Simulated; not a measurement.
# Scatterers in a linear In chain

Wanted: T(E), conductance and thermopower of the chain with each of a few defects.

Main program and level: unnamed code; DFT PBEsol, plane waves, PAW; relaxation of a chain's period, in the first sound run; inputs show where later runs differ.

### 1. Starting point

The cell holds 1 atom: 1 In. Cell: a = 7.500 Å, b = 7.500 Å, c = 2.641 Å, α = 90.0°, β = 90.0°, γ = 90.0°. Vacuum lies along a and b. The structure's axis is c.

### 2. Relaxation of atoms and period

Band widths follow the bond lengths, so the chain is relaxed first. The atoms and the third cell vector are free; the box across stays fixed as vacuum. Moments are seeded so that a magnetic state can form if it lies lower. A Fermi-Dirac smearing is set since the result may be a metal. The pressure printed is a third of the stress's trace over the whole box, vacuum included; only the stress along the axis is relaxed.

The input, input.yaml:

```yaml
crystal:
  lattice:
    - [7.5, 0.0, 0.0]
    - [0.0, 7.5, 0.0]
    - [0.0, 0.0, 2.6412]
  atoms:
    - { symbol: In, position: [0.5, 0.5, 0.0], spin: 0.5 }
magnetization:
  spin_polarized: true
kpoints:
  mp_grid: { grid: [1, 1, 31] }
scf:
  occupations: { method: fermi_dirac, width: 0.05 }
hamiltonian:
  xc: pbesol
relax:
  cell: { fix: [a, b, alpha, beta, gamma] }
  max_steps: 60
```

Run with:

```sh
$ dft run input.yaml --threads 4 --pin off --max-ram 8192MiB --backend cpu --events-out ev --progress --plain --runs-dir out
```

Numbers of over 12 decimals in the logs are rounded to 6 here.

What it wrote:

```text
Engine: dft, x86_64-unknown-linux-gnu
Pseudopotentials: kind: paw
Pseudopotential: In, paw, valence charge 13, recommended cutoff 420 eV (normal), In.paw
Functional definition: PBEsol
  exchange = pbesol_x
  correlation = pbesol_c
Crystal: 1 atoms, lattice volume = 148.567 Å³
Basis set: ecut = 420 eV, 2929 PW (Γ), exchange–correlation on 108×108×36 points (8 copies of the dense FFT grid, shifted against one another)
Bands: 11, of which v1, the nominal top of the filled ones, is band 7 counted from 1 (6 counted from 0)
Symmetry: 16 space group operations
Space group: P4/mmm (ITA 123), of the structure as read, at distance tolerance 5.3e-5 Å
Magnetic group: BNS 123.339 (UNI 999), of the structure as read, at distance tolerance 5.3e-5 Å
k-points: 16 of 31
Non-local potential: In, projectors of the file, l = 0: 2, l = 1: 2, l = 2: 2, l = 3: 2
PAW form: soft (Blöchl's): semilocal exchange-correlation on the pseudo side does not see the compensation charge
PAW frozen core: In, regenerated for the run's functional, and the local potential with it (the file was generated under x = pbe(κ = 0.804, μ = 0.219515), c = pbe(β = 0.066725))
PAW one-centre angular grid: In, 590 points (default); XC on 64 Gauss nodes
Initial density: superposition of atomic densities (neutral atoms: chi_scale 0, normalization atom)
Starting moments: Σ|m| = 0.5 μB on 1 of 1 site
Initial wavefunctions: pseudopotential atomic-orbital guess
Functional: x = pbesol(κ = 0.804, μ = 0.123457), c = pbesol(β = 0.046)
iter 1 solved again at ethr=1.61e-3 eV; its pass at ethr=3.10e-3 eV (dr2=2.09e-1 eV) is discarded
SCF iter   1: F=—  HF=-5523.938040 eV  |F-HF|=—  |Δ(HF+E_count)|=         —  Δρ=1.24e-2 (↑1.24e-2 ↓9.97e-3)  dr2=2.13e-1  dr2_m=1.41e-1  M=0.084 μB ∫|m|=0.084 μB  β_m=0.30  ethr=1.61e-3  ⟨swp⟩=1.0  Hψ=2935  notcnv=0
preconditioner: auto → LDOS  [metal: Δε(μ)=0.071 eV  Ē_g=16.192 eV  σ=0.050 eV  W_gap=0.33  n_scr=12 (ndim 8)  ℏωp=11.0 eV  f_vac=0.601  D(μ)=1.52/eV (n_scr^D=8)]
spin=Collinear: LDOS preconditioning applied to the charge; magnetization (m = ρ↑ − ρ↓) channel mixes plain (no charge-response kernel on spin).
SCF iter   2: F=—  HF=-5523.910000 eV  |F-HF|=—  |Δ(HF+E_count)|=   2.80e-2  Δρ=8.20e-3 (↑8.20e-3 ↓7.58e-3)  dr2=1.04e-1  dr2_m=7.09e-2  M=0.071 μB ∫|m|=0.071 μB  β_m=0.30  ethr=1.61e-3  ⟨swp⟩=1.9  Hψ=430  notcnv=0
SCF iter   3: F=—  HF=-5523.884809 eV  |F-HF|=—  |Δ(HF+E_count)|=   2.52e-2  Δρ=6.04e-3 (↑4.37e-3 ↓6.04e-3)  dr2=1.35e-2  dr2_m=3.56e-2  M=0.061 μB ∫|m|=0.061 μB  β_m=0.30  ethr=8.02e-4  ⟨swp⟩=2.7  Hψ=720  notcnv=0
SCF iter   4: F=—  HF=-5523.889407 eV  |F-HF|=—  |Δ(HF+E_count)|=   4.60e-3  Δρ=3.98e-3 (↑3.98e-3 ↓3.35e-3)  dr2=3.31e-3  dr2_m=1.79e-2  M=0.053 μB ∫|m|=0.054 μB  β_m=0.30  ethr=1.04e-4  ⟨swp⟩=2.1  Hψ=707  notcnv=0
SCF iter   5: F=—  HF=-5523.891261 eV  |F-HF|=—  |Δ(HF+E_count)|=   1.85e-3  Δρ=2.69e-3 (↑2.69e-3 ↓2.51e-3)  dr2=1.25e-3  dr2_m=9.03e-3  M=0.047 μB ∫|m|=0.047 μB  β_m=0.30  ethr=2.55e-5  ⟨swp⟩=2.7  Hψ=566  notcnv=0
SCF iter   6: F=—  HF=-5523.892705 eV  |F-HF|=—  |Δ(HF+E_count)|=   1.44e-3  Δρ=1.83e-3 (↑1.83e-3 ↓1.83e-3)  dr2=6.91e-5  dr2_m=4.55e-3  M=0.041 μB ∫|m|=0.042 μB  β_m=0.30  ethr=9.64e-6  ⟨swp⟩=2.2  Hψ=536  notcnv=0
SCF iter   7: F=—  HF=-5523.893328 eV  |F-HF|=—  |Δ(HF+E_count)|=   6.23e-4  Δρ=1.30e-3 (↑1.30e-3 ↓1.30e-3)  dr2=2.75e-5  dr2_m=2.30e-3  M=0.037 μB ∫|m|=0.037 μB  β_m=0.30  ethr=5.31e-7  ⟨swp⟩=1.8  Hψ=429  notcnv=0
Mixer restart at iter 7: flushing history
spin-set hold released at iteration 7 (site moments contracting): the magnetisation degrees of freedom join the quasi-Newton model from the next iteration; the mixer history was flushed
SCF iter   8: F=—  HF=-5523.893637 eV  |F-HF|=—  |Δ(HF+E_count)|=   3.10e-4  Δρ=9.28e-4 (↑9.28e-4 ↓9.24e-4)  dr2=1.65e-5  dr2_m=1.16e-3  M=0.033 μB ∫|m|=0.033 μB  β_m=0.65  ethr=2.12e-7  ⟨swp⟩=1.2  Hψ=372  notcnv=0
SCF iter   9: F=—  HF=-5523.894063 eV  |F-HF|=—  |Δ(HF+E_count)|=   4.25e-4  Δρ=6.37e-5 (↑5.52e-5 ↓6.37e-5)  dr2=9.73e-7  dr2_m=4.73e-6  M=0.017 μB ∫|m|=0.018 μB  β_m=0.82  ethr=1.27e-7  ⟨swp⟩=2.8  Hψ=679  notcnv=0
SCF iter  10: F=—  HF=-5523.894099 eV  |F-HF|=—  |Δ(HF+E_count)|=   3.61e-5  Δρ=4.39e-5 (↑3.93e-5 ↓4.39e-5)  dr2=2.79e-7  dr2_m=2.34e-6  M=0.012 μB ∫|m|=0.013 μB  β_m=0.91  ethr=7.48e-9  ⟨swp⟩=2.1  Hψ=574  notcnv=0
SCF iter  11: F=—  HF=-5523.894132 eV  |F-HF|=—  |Δ(HF+E_count)|=   3.32e-5  Δρ=6.32e-6 (↑6.32e-6 ↓5.19e-6)  dr2=5.20e-8  dr2_m=3.30e-8  M=0.002 μB ∫|m|=0.002 μB  β_m=0.96  ethr=7.69e-10  ⟨swp⟩=5.8  Hψ=1256  notcnv=0
SCF iter  12: F=—  HF=-5523.894133 eV  |F-HF|=—  |Δ(HF+E_count)|=   4.99e-7  Δρ=2.91e-6 (↑2.91e-6 ↓2.61e-6)  dr2=3.39e-8  dr2_m=3.28e-9  M=0.000 μB ∫|m|=0.000 μB  β_m=0.89  ethr=4.00e-10  ⟨swp⟩=4.1  Hψ=1053  notcnv=0
SCF iter  13: F=—  HF=-5523.894133 eV  |F-HF|=—  |Δ(HF+E_count)|=   3.69e-8  Δρ=1.08e-6 (↑1.08e-6 ↓6.46e-7)  dr2=3.83e-9  dr2_m=4.19e-10  M=0.000 μB ∫|m|=0.000 μB  β_m=0.92  ethr=2.61e-10  ⟨swp⟩=3.9  Hψ=944  notcnv=0
SCF iter  14: F=-5523.894133 eV  HF=-5523.894133 eV  |F-HF|=2.64e-11  |Δ(HF+E_count)|=   6.41e-9  Δρ=1.89e-7 (↑1.89e-7 ↓1.13e-7)  dr2=3.60e-10  dr2_m=1.26e-11  M=0.000 μB ∫|m|=0.000 μB  ethr=2.95e-11  ⟨swp⟩=3.0  Hψ=872  notcnv=0
WARN: the starting moments were not kept: the SCF closed with an absolute magnetisation of 2.6e-5 μB, where they sum to 0.5 μB in size (1 site). That is at most 0.1 of that sum. Measured as dr2_m measures the in/out step, that magnetisation stands 3.6e-11 eV from none, at or under the dr2_threshold of 1.0e-7 eV: it is no larger than a step whose dr2_m would equal this threshold. The system may hold no moment; this SC [...]
SCF 1 converged in 14 iterations: F = -5523.894133 eV  dr2 = 3.60e-10
  greatest PAW one-centre occupation: 0.983 electrons in one spin orbital (limit 2), on the In atom at site 0 (counted from 0), in its partial waves of l = 2
relax step   1: F+E_penalty+E_count = -5523.89413262 eV  Δ(F+E_penalty+E_count) = +0.000e0 eV  max|allowed force component| = 0.000e0 eV/Å  Δτ_max = 0.0000 Å  P = +0.591 GPa  Ω = 148.567 Å³  fix = [a, b, alpha, beta, gamma]  reactions: a +0.194, b +0.194 GPa  (14 SCF iters, dr2 threshold 1.00e-7 eV, accepted)
Crystal: 1 atoms, lattice volume = 152.171 Å³
Basis set: ecut = 420 eV, 3033 PW (Γ), exchange–correlation on 108×108×36 points (8 copies of the dense FFT grid, shifted against one another)
Initial density: handed on by an earlier stage of this run
Starting moments: Σ|m| = 0.5 μB on 1 of 1 site; this step starts from the density that it was given
Initial wavefunctions: those handed on with the density
[...]
SCF iter   9: F=-5523.915299 eV  HF=-5523.915299 eV  |F-HF|=6.28e-10  |Δ(HF+E_count)|=   2.68e-9  Δρ=3.30e-7 (↑3.30e-7 ↓3.28e-7)  dr2=6.89e-13  dr2_m=1.52e-10  M=-0.001 μB ∫|m|=0.001 μB  β_m=0.99  ethr=1.00e-12  ⟨swp⟩=1.0  Hψ=1051  notcnv=0
SCF iter  10: F=-5523.915299 eV  HF=-5523.915299 eV  |F-HF|=1.46e-11  |Δ(HF+E_count)|=   1.30e-8  Δρ=7.52e-8 (↑6.48e-8 ↓7.52e-8)  dr2=1.39e-11  dr2_m=2.50e-12  M=-0.000 μB ∫|m|=0.000 μB  ethr=1.00e-12  ⟨swp⟩=1.0  Hψ=1281  notcnv=0
the starting moments were not kept: the SCF closed with an absolute magnetisation of 1.4e-4 μB, where they sum to 0.5 μB in size (1 site). That is at most 0.1 of that sum. Measured as dr2_m measures the in/out step, that magnetisation stands 1.0e-9 eV from none, at or under the dr2_threshold of 1.0e-7 eV: it is no larger than a step whose dr2_m would equal this threshold.
SCF 3 converged in 10 iterations: F = -5523.915299 eV  dr2 = 1.39e-11
relax step   3: F+E_penalty+E_count = -5523.91529859 eV  Δ(F+E_penalty+E_count) = -3.439e-3 eV  max|allowed force component| = 0.000e0 eV/Å  Δτ_max = 0.0000 Å  P = +0.279 GPa  Ω = 153.555 Å³  energy of the carried Pulay correction = -2.636e-4 eV  fix = [a, b, alpha, beta, gamma]  reactions: a +0.182, b +0.182 GPa  (10 SCF iters, dr2 threshold 1.00e-7 eV, accepted)
[...]
relax step   4: F+E_penalty+E_count = -5523.93072025 eV  Δ(F+E_penalty+E_count) = -1.542e-2 eV  max|allowed force component| = 0.000e0 eV/Å  Δτ_max = 0.0000 Å  P = +0.014 GPa  Ω = 160.798 Å³  energy of the carried Pulay correction = -6.286e-4 eV  fix = [a, b, alpha, beta, gamma]  reactions: a +0.160, b +0.160 GPa  (11 SCF iters, dr2 threshold 1.00e-7 eV, accepted)
[...]
relax step   5: F+E_penalty+E_count = -5523.92971662 eV  Δ(F+E_penalty+E_count) = +1.004e-3 eV  max|allowed force component| = 0.000e0 eV/Å  Δτ_max = 0.0000 Å  P = +0.242 GPa  Ω = 157.569 Å³  energy of the carried Pulay correction = -4.683e-4 eV  fix = [a, b, alpha, beta, gamma]  (13 SCF iters, dr2 threshold 1.00e-7 eV, rejected (line search))
[...]
relax step   6: F+E_penalty+E_count = -5523.93198429 eV  Δ(F+E_penalty+E_count) = -1.264e-3 eV  max|allowed force component| = 0.000e0 eV/Å  Δτ_max = 0.0000 Å  P = +0.103 GPa  Ω = 159.488 Å³  energy of the carried Pulay correction = -5.640e-4 eV  fix = [a, b, alpha, beta, gamma]  reactions: a +0.160, b +0.160 GPa  (12 SCF iters, accepted)
Basis set: ecut = 420 eV, 3145 PW (Γ), exchange–correlation on 108×108×40 points (8 copies of the dense FFT grid, shifted against one another)
Initial wavefunctions: pseudopotential atomic-orbital guess (no wavefunctions were taken with the density)
iter 1 solved again at ethr=3.52e-7 eV; its pass at ethr=3.10e-3 eV (dr2=4.58e-5 eV) is discarded
SCF iter   1: F=—  HF=-5523.932279 eV  |F-HF|=—  |Δ(HF+E_count)|=         —  Δρ=2.32e-5 (↑2.32e-5 ↓2.32e-5)  dr2=6.78e-7  dr2_m=7.97e-13  M=-0.000 μB ∫|m|=0.000 μB  β_m=0.30  ethr=3.52e-7  ⟨swp⟩=2.9  Hψ=3284  notcnv=0
preconditioner: auto → LDOS  [metal: Δε(μ)=0.114 eV  Ē_g=15.749 eV  σ=0.050 eV  W_gap=0.42  n_scr=12 (ndim 8)  ℏωp=10.6 eV  f_vac=0.632  D(μ)=2.14/eV (n_scr^D=8)]
spin=Collinear: LDOS preconditioning applied to the charge; magnetization (m = ρ↑ − ρ↓) channel mixes plain (no charge-response kernel on spin).
SCF iter   2: F=—  HF=-5523.932290 eV  |F-HF|=—  |Δ(HF+E_count)|=   1.07e-5  Δρ=1.51e-5 (↑1.51e-5 ↓1.51e-5)  dr2=2.51e-7  dr2_m=7.95e-13  M=-0.000 μB ∫|m|=0.000 μB  β_m=0.51  ethr=5.22e-9  ⟨swp⟩=2.6  Hψ=570  notcnv=0
SCF iter   3: F=—  HF=-5523.932299 eV  |F-HF|=—  |Δ(HF+E_count)|=   9.10e-6  Δρ=3.16e-6 (↑3.16e-6 ↓3.16e-6)  dr2=1.00e-8  dr2_m=8.42e-13  M=-0.000 μB ∫|m|=0.000 μB  β_m=0.59  ethr=1.93e-9  ⟨swp⟩=2.2  Hψ=574  notcnv=0
SCF iter   4: F=—  HF=-5523.932299 eV  |F-HF|=—  |Δ(HF+E_count)|=   2.67e-7  Δρ=2.74e-7 (↑2.74e-7 ↓2.73e-7)  dr2=1.82e-10  dr2_m=8.99e-13  M=-0.000 μB ∫|m|=0.000 μB  β_m=0.77  ethr=7.73e-11  ⟨swp⟩=2.6  Hψ=576  notcnv=0
SCF iter   5: F=—  HF=-5523.932296 eV  |F-HF|=—  |Δ(HF+E_count)|=   2.90e-6  Δρ=7.07e-8 (↑5.58e-8 ↓7.07e-8)  dr2=1.03e-10  dr2_m=9.65e-13  M=-0.000 μB ∫|m|=0.000 μB  β_m=0.69  ethr=1.40e-12  ⟨swp⟩=3.2  Hψ=646  notcnv=0
SCF iter   6: F=—  HF=-5523.932296 eV  |F-HF|=—  |Δ(HF+E_count)|=  3.30e-10  Δρ=5.49e-8 (↑3.56e-8 ↓5.49e-8)  dr2=5.79e-11  dr2_m=9.84e-13  M=-0.000 μB ∫|m|=0.000 μB  β_m=0.85  ethr=1.00e-12  ⟨swp⟩=1.3  Hψ=370  notcnv=0
SCF iter   7: F=-5523.932296 eV  HF=-5523.932296 eV  |F-HF|=5.46e-12  |Δ(HF+E_count)|=  2.34e-10  Δρ=3.39e-8 (↑2.41e-8 ↓3.39e-8)  dr2=3.28e-12  dr2_m=1.11e-12  M=-0.000 μB ∫|m|=0.000 μB  ethr=1.00e-12  ⟨swp⟩=3.6  Hψ=1341  notcnv=0
the starting moments were not kept: the SCF closed with an absolute magnetisation of 1.5e-4 μB, where they sum to 0.5 μB in size (1 site). That is at most 0.1 of that sum.
SCF 7 converged in 7 iterations: F = -5523.932296 eV  dr2 = 3.28e-12
relax step   7: F+E_penalty+E_count = -5523.93229608 eV  Δ(F+E_penalty+E_count) = -3.118e-4 eV  max|allowed force component| = 0.000e0 eV/Å  Δτ_max = 0.0000 Å  P = +0.100 GPa  Ω = 159.488 Å³  fix = [a, b, alpha, beta, gamma]  reactions: a +0.159, b +0.159 GPa  stress off target by 1.81e-2 GPa on what of the cell is left free  SCF on the basis re-selected at this cell (its energy is not comparable with the rows above)  (7 SCF iters)
basis re-selected at this cell: Δ(F+E_penalty+E_count) = -3.118e-4 eV, ΔP = -0.003 GPa vs the last step (what re-selecting the basis moved, of the pressure what is left beyond the Pulay correction that the steps carried, after the strain that the cell walked since its last selection, with what the two solves' SCF thresholds leave and, on support functions, any second-order correction that the steps lacked; it is no measure of the basis error at this ecutwfc). The dense FFT grid was sized anew with the basis: this SCF ran on 54×54×20 points, the steps before it on 54×54×18, so part of this shift can come from that change (see relax.cell in the input reference). [rest of the remark cut]
SCF converged after 7 iterations
Magnetization: -0.0001 μB (6.4999 up, 6.5001 down)
Absolute magnetization: 0.0002 μB (∫|ρ↑−ρ↓|, with the PAW one-centre terms)
Spin contamination: 0.0000 ħ² per cell (⟨S²⟩ above its minimum at these occupations)
Per-site moments (μB) at R_I (Å): [(-2.896135120942169e-5, 1.169577)]
Free energy (F): -5523.932296 eV
Harris-Foulkes:  -5523.932296 eV  (|F-HF|=5.46e-12)
Internal energy: -5523.914694 eV  (E = F + TS)
E sigma→0 (E₀):  -5523.923495 eV
Entropy (-TS):   -0.017602 eV (-17.602 meV/atom)
Fermi energy:    -1.231428 eV
--- Per-component energies (eV) ---
  E_band       = -173.870096
  E_kinetic    = 240.514642
  E_local      = -2512.312296  (includes V_loc(G=0)·N_el)
  E_nonlocal   = 366.846610
  E_hartree    = 1063.140252
  E_xc         = -212.774420
  E_vxc        = -98.541248  (∫ρ·V_xc dr)
  E_paw        = -4080.140332  (= ΣΔE_a)
  E_vpaw       = -296.658231  (= ΣTr[D̂ρ^β])
  E_aug_tail   = 0.000025  (compensation charges beyond the density's cutoff)
  E_ewald      = -389.425077
  E_core_change = 0.235902  (= ΣΔE_core)
  E_smearing   = -0.017602  (= −TS)
  E_closure    = -0.000000  (closes the sum)
  Σ components = -5523.932296   (vs F -5523.932296, Δ=0.00e0)
--- Forces (eV/Å), atoms counted from 1 ---
  atom   1  In     0.00000000     0.00000000     0.00000000
  max |Σ_I F_I| component: 1.01e-28 eV/Å
--- Stress (GPa, compression-positive) ---
        0.158658       0.000000       0.000000
        0.000000       0.158658       0.000000
        0.000000       0.000000      -0.018059
  P = ⅓ Tr σ = 0.0998 GPa (0.998 kbar)
--- Relaxed structure (6 steps of the walk, 5 accepted, 1 SCFs on fresh bases) ---
  F+E_penalty+E_count = -5523.93229608 eV   max|allowed force component| = 0.000e0 eV/Å   (the final SCF, on the basis selected at the relaxed cell)
  cell:  # Å, volume = 159.4878 Å³
    - [7.5, 0.0, 0.0]
    - [0.0, 7.5, 0.0]
    - [0.0, 0.0, 2.835338]
  atoms:
    - { symbol: In, position: [0.5, 0.5, 0.0] }
```

Elapsed: 13 s, on 4 threads of Intel Xeon Platinum 8259CL at 2.50GHz (Skylake/Cascade Lake), shared host; peak memory 0.48 GiB.

Relaxation path:

| step | energy less that of the first step (eV) | largest force component (eV/Å) | pressure (GPa) | volume (Å³) |
| --- | --- | --- | --- | --- |
| 1 | 0.0000 | 0.0000 | 0.59 | 148.57 |
| 2 | -0.0177 | 0.0000 | 0.26 | 152.17 |
| 3 | -0.0212 | 0.0000 | 0.28 | 153.56 |
| 4 | -0.0366 | 0.0000 | 0.01 | 160.80 |
| 5 | -0.0356 | 0.0000 | 0.24 | 157.57 |
| 6 | -0.0379 | 0.0000 | 0.10 | 159.49 |
| 7* | -0.0382 | 0.0000 | 0.10 | 159.49 |

Relaxation steps marked * repeat the geometry before them on a plane-wave basis chosen anew for their cell, so energy and pressure can jump there. Relaxation step 5 was tried and not accepted.

| cell as run | before | after | change |
| --- | --- | --- | --- |
| c (Å) | 2.641 | 2.835 | +7.4 % |

The relaxed structure:

```
In
1.0
     7.50000    0.00000    0.00000
     0.00000    7.50000    0.00000
     0.00000    0.00000    2.83534
In
1
Cartesian
  3.7500 3.7500 0.0000
```

This step gave:

```
energy at zero smearing    : -5523.9235 eV
cell length along the wire : 2.835 Å
```

The cell's length comes to 2.835 Å with no moment.

[end of part 1 of 5]

[Logs are printed without paths, hosts, clocks, repeated set-up lines and the standing remarks that a program may print on its own settings, such as how far it seeks lower states.]

[Hosts, paths, dates, database ids (printed as entryN), source tags and the programs' standing remarks are cut or masked in the printed files.]
